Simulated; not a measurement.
# Electron–phonon scattering in PtWAu in the AlB2 type, part 3 of 4

Aim: how strongly do electrons couple to phonons in PtWAu in the AlB2 type, and what resistivity does that give?

DFT PBE, scalar-relativistic, plane waves, PAW; PAW set soft_1.

So far. Step 5 (Lattice stability: q 2×2×2, k 4×4×6): Among the solved wavevectors the lowest mode, translations apart, is 12.1 cm⁻¹, so these are real on this k mesh. Step 6 (Electron–phonon run: q 2×2×2, k 4×4×6, scattering …): The run stops because a mode is imaginary on the scattering mesh, where no scattering rate is defined; denser k meshes, other smearings and, between solved wavevectors, finer q meshes show whether the instability is real. The relaxed cell has a = 4.547, c = 2.720 Å (conventional setting).

The structure was built from a prototype and need not be the compound's stable phase.

## 7. Electron–phonon run: q 3×3×3, k 6×6×9, scattering 8×8×12

The next rung changes the q mesh, which sets the reach of the force constants and couplings; the k mesh of the density and its response.

Input file input.yaml:

```yaml
crystal:
  lattice:
    - [4.5466644388, 0.0, 0.0]
    - [-2.2733322194, 3.9375269065, 0.0]
    - [0.0, 0.0, 2.7197336176]
  atoms:
    - { symbol: W, position: [0.0, 0.0, 0.0] }
    - { symbol: Au, position: [0.3333333333, 0.6666666667, 0.5] }
    - { symbol: Pt, position: [0.6666666667, 0.3333333333, 0.5] }
kpoints:
  mp_grid: { grid: [6, 6, 9] }
hamiltonian:
  xc: pbe
  pseudopotentials: { kind: paw, paw: { folder: soft_1 } }
scf:
  occupations: { method: methfessel_paxton, width: 0.2 }
output:
  eigenvalues: true
phonons:
  method: dfpt
  qmesh: [3, 3, 3]
  temperatures: { t_max: 1000, t_step: 50 }
  qpath:
    path:
      - [[0.0, 0.0, 0.0], [0.5, 0.0, 0.0], [0.33333333, 0.33333333, 0.0], [0.0, 0.0, 0.0], [0.0, 0.0, 0.5], [0.5, 0.0, 0.5], [0.33333333, 0.33333333, 0.5], [0.0, 0.0, 0.5]]
      - [[0.5, 0.0, 0.5], [0.5, 0.0, 0.0]]
      - [[0.33333333, 0.33333333, 0.5], [0.33333333, 0.33333333, 0.0]]
    npoints: 10
  electrical_resistivity:
    mesh: [8, 8, 12]
    temperatures: [20.0, 50.0, 77.0, 100.0, 150.0, 200.0, 300.0, 400.0, 600.0, 800.0]
  superconductivity: { mesh: [8, 8, 12] }
```

Started as:

```
$ dft run input.yaml --threads 4 --pin off --max-ram 12288MiB --backend cpu --events-out ev --progress --plain --runs-dir out
```

Numbers of over 12 decimals in the logs are rounded to 6 here.

Log:

```text
[...]
Crystal: 3 atoms, lattice volume = 48.690 Å³
Basis set: ecut = 420 eV, 951 PW (Γ), exchange–correlation on 64×64×40 points (8 copies of the dense FFT grid, shifted against one another)
Bands: 31, of which v1, the nominal top of the filled ones, is band 26 counted from 1 (25 counted from 0)
Symmetry: 12 space group operations
k-points: 35 of 324 (time reversal used)
[...]
SCF iter   1: F=—  HF=-36064.722090 eV  |F-HF|=—  |Δ(HF+E_count)|=         —  Δρ=1.51e-1  dr2=2.00e1  ethr=3.10e-3  ⟨swp⟩=4.1  Hψ=3496  notcnv=0
[...]
SCF iter  11: F=-36061.468236 eV  HF=-36061.468236 eV  |F-HF|=7.28e-12  |Δ(HF+E_count)|=  2.18e-11  S|Δr|=    0.00e0  Δρ=4.14e-8  dr2=4.30e-13  ethr=1.00e-12  ⟨swp⟩=7.4  Hψ=4710  notcnv=0
SCF 1 converged in 11 iterations: F = -36061.468236 eV  dr2 = 4.30e-13
[...]
WARN: eigensolver did not converge (k=30): 1 band(s) unlocked after 20 sweeps at ethr=1.20e-12 eV (storage-precision floor; scheduled 1.00e-12 eV) (lowest unlocked band 30, counted from 0; max residual 1.15e-5 eV among the unlocked bands, 1.15e-5 eV over every band; other slots of this pass that fall short are told together in one closing line; warning suppressed until the next SCF loop or pass starts)
WARN: eigensolver did not converge in 3 slots of this pass, the one above among them; of largest residual over every band (k=30): 1 band(s) unlocked (lowest unlocked band 30, counted from 0; max residual 1.15e-5 eV among the unlocked bands, 1.15e-5 eV over every band); of lowest unlocked band (k=30): band 30
[...]
SCF iter   1: F=—  HF=-36064.722090 eV  |F-HF|=—  |Δ(HF+E_count)|=         —  Δρ=1.51e-1  dr2=2.00e1  ethr=3.10e-3  ⟨swp⟩=4.1  Hψ=3496  notcnv=0
[...]
SCF iter  11: F=-36061.468236 eV  HF=-36061.468236 eV  |F-HF|=7.28e-12  |Δ(HF+E_count)|=  2.18e-11  S|Δr|=    0.00e0  Δρ=4.14e-8  dr2=4.28e-13  ethr=1.00e-12  ⟨swp⟩=3.0  Hψ=2554  notcnv=0
SCF 2 converged in 11 iterations: F = -36061.468236 eV  dr2 = 4.28e-13
[...]
SCF converged after 11 iterations
[...]
Free energy (F): -36061.468236 eV
[...]
Internal energy: -36061.465145 eV  (E = F + TS)
E sigma→0 (E₀):  -36061.467463 eV
Entropy (-TS):   -0.003091 eV (-1.030 meV/atom)
Fermi energy:    22.079675 eV
[...]
--- Band table (eV; the first three rows and the last of 35) ---
  k-point 0: bands = [... 22 lower, 19.7747, 19.7747, 20.2385, 20.2385, 24.5521, 24.5521, 26.2139, 28.5114, ... 1 higher]
  k-point 1: bands = [... 22 lower, 19.5957, 19.5957, 20.7342, 20.7342, 24.1155, 24.1155, 26.3044, 28.2745, ... 1 higher]
  k-point 2: bands = [... 22 lower, 19.0274, 21.0951, 21.7565, 21.7565, 23.3932, 23.3932, 26.5812, 27.5149, ... 1 higher]
  k-point 34: bands = [... 22 lower, 20.7476, 20.8189, 21.6454, 22.6116, 23.0160, 24.2833, 25.8226, 25.8542, ... 1 higher]
[...]
ASR residual: 4.147e-5 → 0.000e0 eV/Å²; symmetrization residual: 9.054e-7 eV/Å²
  ASR residual per site (eV/Å²): 1.70e-6 4.15e-5 2.06e-5
  Γ frequencies (cm⁻¹): 0.00 0.00 0.00 38.35 75.89 98.64 98.64 194.18 194.18
--- Phonons (arbitrary-q DFPT): 6 irreducible q on the 3×3×3 mesh ---
[...]
interpolated dispersion: 93 rows × 9 modes
[...]
zero-point energy: 0.069271 eV/cell   skipped modes (ω ≤ 0): 3   left out of the sums: 4.29e-5 of the cell's modes: C_V's classical limit lies that fraction below 3 k_B per atom; for a crystal, a wire or a layer, F and S can be off by more, and a phonons.interpolated_qmesh denser along its periods is the remedy for the sampling
--- Electrical resistivity: potentials and phonons of a 3×3×3 supercell ---
  scattering by harmonic phonons alone, with no dipole-dipole term; scattering by other electrons, impurities, surfaces and spin disorder is left out, and so is spin–orbit coupling
  the resistivity is that of a variational response, whose dependence on the energy is improved iteratively
  at the Fermi level of each mesh (of a tensor a third of its trace):
           mesh   spin    states/(eV spin)  plasma energy (eV)         λ      λ_tr    ħω_log (meV)
         8×8×12                     0.5263              4.8843    0.3298    0.3819          10.115
          4×4×6                     0.3882              2.9855    0.1935    0.2069           8.961
  resistivity on the deck's mesh, µΩ·cm:
     T (K)       trace/3  mesh converged            xx            yy            zz    lowest order   relaxation time
     20.00     2.1064e-1              no     3.0004e-1     3.0004e-1     3.1840e-2       3.2692e-1         2.2364e-1
     50.00      2.0631e0              no      2.8389e0      2.8389e0     5.1165e-1        2.4048e0          2.1638e0
     77.00      4.4432e0              no      5.8683e0      5.8683e0      1.5930e0        4.8108e0          4.5778e0
    100.00      6.5126e0              no      8.4019e0      8.4019e0      2.7339e0        6.8719e0          6.6299e0
    150.00      1.0819e1              no      1.3647e1      1.3647e1      5.1612e0        1.1220e1          1.0892e1
    200.00      1.4926e1              no      1.8685e1      1.8685e1      7.4100e0        1.5435e1          1.4977e1
    300.00      2.2883e1              no      2.8496e1      2.8496e1      1.1657e1        2.3692e1          2.2915e1
    400.00      3.0698e1              no      3.8161e1      3.8161e1      1.5772e1        3.1877e1          3.0725e1
    600.00      4.6239e1              no      5.7401e1      5.7401e1      2.3917e1        4.8296e1          4.6260e1
    800.00      6.1862e1              no      7.6727e1      7.6727e1      3.2131e1        6.4899e1          6.1866e1
  mean free path at 20 K (of a tensor a third of its trace): 1952 nm by what each carries, 1430 by the Fermi surface alone
  Hall coefficient in a weak field at 20 K (a third of the trace): 7.263e-10 m³/C (as a tensor it moves by 41.5 % between the two finest meshes); by each state's relaxation time: 7.647e-10 m³/C; by a constant relaxation time: (none: it, or that of a finer mesh, parts from a neighbouring mesh's by over half of the finer one's)
[...]
the resistivity times a path that all electrons share, by the Fermi surface of the deck's mesh alone (a third of the trace): 1.669e-15 Ω·m²
  not converged in the mesh (λ; λ_tr; the resistivity at 20 K by 859.79 %; the resistivity at 50 K by 483.49 %; the resistivity at 77 K by 313.21 %; the resistivity at 100 K by 255.84 %; the resistivity at 150 K by 215.61 %; the resistivity at 200 K by 204.13 %; the resistivity at 300 K by 194.99 %; the resistivity at 400 K by 188.31 %; the resistivity at 600 K by 173.33 %; the resistivity at 800 K by 158.68 %): betw [...]
  vibrations of 27 cells: unjudged by the run; compare a larger repeat
  the changes of the potential over all sites missed a rigid shift's by 0.00 % (the site terms' by 0.02 %)
--- Superconductivity: potentials and phonons of a 3×3×3 supercell ---
           mesh         λ    ħω_log (meV)  μ* declared at (meV)
         8×8×12    0.3298          10.115               12.930
          4×4×6    0.1935           8.961               11.766
  λ by the species' shares of the modes' patterns: W 0.1585, Au 0.0848, Pt 0.0866
  with the Fermi level up to 26.0 meV (the hardest mode) off, states and modes as they are: density of states 0.4982 to 0.5576 /eV of one spin and cell, λ 0.3172 to 0.3442
  transition temperature on the deck's mesh (K), isotropic and anisotropic, restricted to the Fermi surface (FSR) and over the full bandwidth (FBW), and the last with the density of states resolved in a narrower window:
        μ*   McMillan   Allen–Dynes      iso. FSR      iso. FBW    aniso. FSR    aniso. FBW  narrow window
      0.08      0.262         0.265         0.229         0.229         0.284         0.284          0.284
      0.10      0.132         0.134         0.112         0.112         0.150         0.150          0.150
      0.12      0.056         0.057    none_found    none_found    none_found    none_found     none_found
      0.13      0.033         0.034    none_found    none_found    none_found    none_found     none_found
      0.14      0.018         0.019    none_found    none_found    none_found    none_found     none_found
      0.16      0.004         0.004    none_found    none_found    none_found    none_found     none_found
      0.20      0.000         0.000    none_found    none_found    none_found    none_found     none_found
  none_found: no transition down to 0.1 K
  isotope coefficients −∂ln Tc/∂ln M under μ* = 0.13, the force constants as they are, of the isotropic transitions restricted to the Fermi surface and over the full bandwidth: W - and -, Au - and -, Pt - and -
  gaps at the Fermi level over the full bandwidth under μ* = 0.1, 0.037 K: 0.003 to 0.041 meV
  not converged in the mesh (λ): between neighbouring meshes, the two finest first, λ moves by 41.33 % and the anisotropic transition temperature over the full bandwidth at μ* = 0.13 by nothing (neither mesh has one); converged means that the two finest part by at most 2.00 % and 5.00 %
  vibrations of 27 cells: unjudged by the run; compare a larger repeat
[...]
```

Run time: 6.3 min. Hardware: 4 threads of Arm Neoverse V1, shared host; peak memory 2.2 GiB; 25 min of CPU time.

This step gave:

| Property | Result |
| --- | --- |
| zero point energy | 0.06927 eV/cell |
| share of imaginary modes in the plain interpolation between solved wavevectors | 0 |
| highest frequency, solved or plainly interpolated | 210.3 cm⁻¹ |
| resistivity at 300 K | 22.88 μΩ cm, mean of the axes |
| coupling constant λ | 0.3298 |
| density of states at the Fermi level | 0.5263 states/eV a spin and cell |
| log mean phonon energy ħω_log | 10.12 meV |
| transport coupling constant λ_tr | 0.3421, 0.3421, 0.4616 (xx, yy, zz) |
| Drude plasma energy | 3.71, 3.71, 6.637 eV (xx, yy, zz) |
| resistivity times mean free path | 20.37, 20.37, 9.336 × 10⁻¹⁶ Ω m² (xx, yy, zz) |
| second-moment phonon energy ħω₂ | 12.93 meV |

The Eliashberg function α²F has structure finer than the step of the table below, so its rows give means over 0.5 meV, whole bins alone (the curve runs from 0.101 to 25.9 meV). Peaks (meV: height): α²F 5.38: 0.156, 14.31: 0.439, 20.20: 0.191, 23.24: 0.148; α²F tr 5.38: 0.163, 14.31: 0.564, 20.20: 0.388, 23.24: 0.285.

Table of Eliashberg function α²F by phonon energy; means over each step:

```csv
phonon energy (meV),α²F,α²F tr
1.0,1.3e-5,1.3e-5
1.5,1.9e-4,1.2e-4
2.0,6.4e-4,5.4e-4
2.5,0.00171,0.00155
3.0,0.00392,0.00376
3.5,0.0123,0.0114
4.0,0.0341,0.0301
4.5,0.0575,0.0573
5.0,0.0821,0.0871
5.5,0.139,0.138
6.0,0.0878,0.0811
6.5,0.0668,0.0616
7.0,0.0583,0.0544
7.5,0.0610,0.0562
8.0,0.0577,0.0527
8.5,0.0568,0.0516
9.0,0.0482,0.0446
9.5,0.0443,0.0421
10.0,0.0467,0.0442
10.5,0.0468,0.0442
11.0,0.0470,0.0448
11.5,0.0579,0.0551
12.0,0.0928,0.0941
12.5,0.143,0.137
13.0,0.149,0.142
13.5,0.214,0.219
14.0,0.328,0.384
14.5,0.385,0.507
15.0,0.213,0.290
15.5,0.0811,0.0968
16.0,0.0556,0.0582
16.5,0.0417,0.0409
17.0,0.0365,0.0341
17.5,0.0352,0.0315
18.0,0.0289,0.0249
18.5,0.0241,0.0208
19.0,0.0286,0.0330
19.5,0.0709,0.125
20.0,0.171,0.344
20.5,0.161,0.322
21.0,0.143,0.282
21.5,0.119,0.230
22.0,0.0702,0.127
22.5,0.0632,0.114
23.0,0.0700,0.131
23.5,0.0589,0.104
24.0,0.0243,0.0325
24.5,0.0235,0.0322
25.0,0.0145,0.0154
25.5,0.00803,0.00715
```

Resistivity, by row:

```csv
T (K),ρ_xx (μΩ cm),ρ_yy,ρ_zz,"ρ by Ziman's lowest order, mean","ρ by relaxation times, mean",within 2 % of the coarser mesh
20,0.3,0.3,0.03184,0.3269,0.2236,no
50,2.839,2.839,0.5117,2.405,2.164,no
77,5.868,5.868,1.593,4.811,4.578,no
100,8.402,8.402,2.734,6.872,6.63,no
150,13.65,13.65,5.161,11.22,10.89,no
200,18.68,18.68,7.41,15.44,14.98,no
300,28.5,28.5,11.66,23.69,22.92,no
400,38.16,38.16,15.77,31.88,30.72,no
600,57.4,57.4,23.92,48.3,46.26,no
800,76.73,76.73,32.13,64.9,61.87,no
```

The self-energy step met imaginary modes, so this run fell back to plain Fourier phonons and is not comparable with runs that kept it. Some states were left unconverged by the eigensolver. By its own test the run is not converged in the mesh. λ = 0.330 and 22.9 μΩ cm at 300 K. The run's own test puts 195 % between its two finest meshes on the component of the resistivity at 300 K that moves most, so it is not converged. By the run's own test λ moves by 41 % between its two finest scattering meshes.

## 8. Resistivity: scattering mesh 12×12×20

The next rung changes the scattering mesh, which samples the Fermi surface.

input.yaml: that of step 7 with these lines changed.

```diff
@@ -29,4 +29,4 @@
   electrical_resistivity:
-    mesh: [8, 8, 12]
+    mesh: [12, 12, 20]
     temperatures: [20.0, 50.0, 77.0, 100.0, 150.0, 200.0, 300.0, 400.0, 600.0, 800.0]
-  superconductivity: { mesh: [8, 8, 12] }
+  superconductivity: { mesh: [12, 12, 20] }
```

Log:

```text
[...]
Crystal: 3 atoms, lattice volume = 48.690 Å³
Basis set: ecut = 420 eV, 951 PW (Γ), exchange–correlation on 64×64×40 points (8 copies of the dense FFT grid, shifted against one another)
Bands: 31, of which v1, the nominal top of the filled ones, is band 26 counted from 1 (25 counted from 0)
Symmetry: 12 space group operations
k-points: 35 of 324 (time reversal used)
[...]
0.14      0.008         0.008    none_found    none_found    none_found    none_found     none_found
      0.16      0.001         0.001    none_found    none_found    none_found    none_found     none_found
      0.20      0.000         0.000    none_found    none_found    none_found    none_found     none_found
  none_found: no transition down to 0.1 K
[...]
vibrations of 27 cells: unjudged by the run; compare a larger repeat
[...]
[key lines of the parts left out:]
SCF converged after 11 iterations
Free energy (F): -36061.468236 eV
Fermi energy:    22.079675 eV
```

Wall time 17 min (4 threads); peak memory 6.9 GiB; 66 min of CPU time.

This step gave:

```
resistivity at 300 K                 : 23.9 μΩ cm, mean of the axes
coupling constant λ                  : 0.3113
density of states at the Fermi level : 0.5 states/eV a spin and cell
log mean phonon energy ħω_log        : 9.887 meV
transport coupling constant λ_tr     : 0.3137, 0.3137, 0.4034 (xx, yy, zz)
Drude plasma energy                  : 3.466, 3.466, 6.417 eV (xx, yy, zz)
resistivity times mean free path     : 23.63, 23.63, 9.235 × 10⁻¹⁶ Ω m² (xx, yy, zz)
second-moment phonon energy ħω₂      : 12.53 meV
```

The self-energy step met imaginary modes, so this run fell back to plain Fourier phonons and is not comparable with runs that kept it. Some states were left unconverged by the eigensolver. By its own test the run is not converged in the mesh. λ = 0.311 and 23.9 μΩ cm at 300 K, against 0.330 and 22.9 in the run with q 3×3×3, k 6×6×9, scattering 8×8×12 (-5.6 % and +4.5 %). The run's own test puts 13 % between its two finest meshes on the component of the resistivity at 300 K that moves most, more than that change. By the run's own test λ moves by 18 % between its two finest scattering meshes.

(Continued in part 4 of 4.)

[Logs are printed without paths, hosts, clocks, repeated set-up lines and the standing remarks that a program may print on its own settings, such as how far it seeks lower states.]

[Hosts, paths, dates, database ids (printed as entryN), source tags and the programs' standing remarks are cut or masked in the printed files.]
